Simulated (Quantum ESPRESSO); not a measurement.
# Gap and tunnelling decay at a withheld lattice constant: CaF2, fluorite type

**Set-up.** Quantum ESPRESSO 7.5 (pw.x, pwcond.x with ikind = 0), PBE, GBRV ultrasoft, cubic crystals. κ is the slowest decay along [001] at mid-gap among three points across the current.

| a (Å) | gap on the mesh (eV) | κ (1/Å) |
| --- | --- | --- |
| 5.335 | 7.722 | 0.531 |
| 5.417 | 7.439 | 0.525 |
| 5.500 | 7.167 | 0.519 |
| 5.665 | 6.665 | 0.509 |

**Question.** What are gap and κ at a = 5.582 Å?

**Fit.** A line through the rows at 5.500 and 5.665 Å gives a gap of 7.167 + 0.497 × (6.665 − 7.167) = 6.92 eV and κ = 0.514 1/Å. The two-band model κ = 0.5123 √(m* E_g/4) needs m* = 0.573 at 5.500 Å; with that mass and the new gap, κ = 0.510 1/Å.

**The withheld run.** The gap is 6.911 eV and κ = 0.514 1/Å. The line misses the gap by +0.007 eV and κ by +0.0 %; the two-band estimate misses κ by −0.8 %.

Caveats: The structure type is imposed. Local and semilocal gaps and decay constants are too small; no spin-orbit coupling. For an indirect gap m* is a fitting number alone.

Wall times in the study that this comes from, which may hold more runs than are used here (PBE, CaF2, 6 atoms), all on 4 MPI ranks of Arm Neoverse V1, shared host:

| program | run | k-mesh | cutoff | runs | wall time |
| --- | --- | --- | --- | --- | --- |
| Quantum ESPRESSO's pw.x | SCF | 6×6×6 | 40 Ry | 5 | 12 to 13 s each |
| Quantum ESPRESSO's pwcond.x | complex bands | – | – | 5 | 2.9 to 4.5 min each |

Each time is that of one step. Some steps read the files of earlier runs, which need not all be listed here.
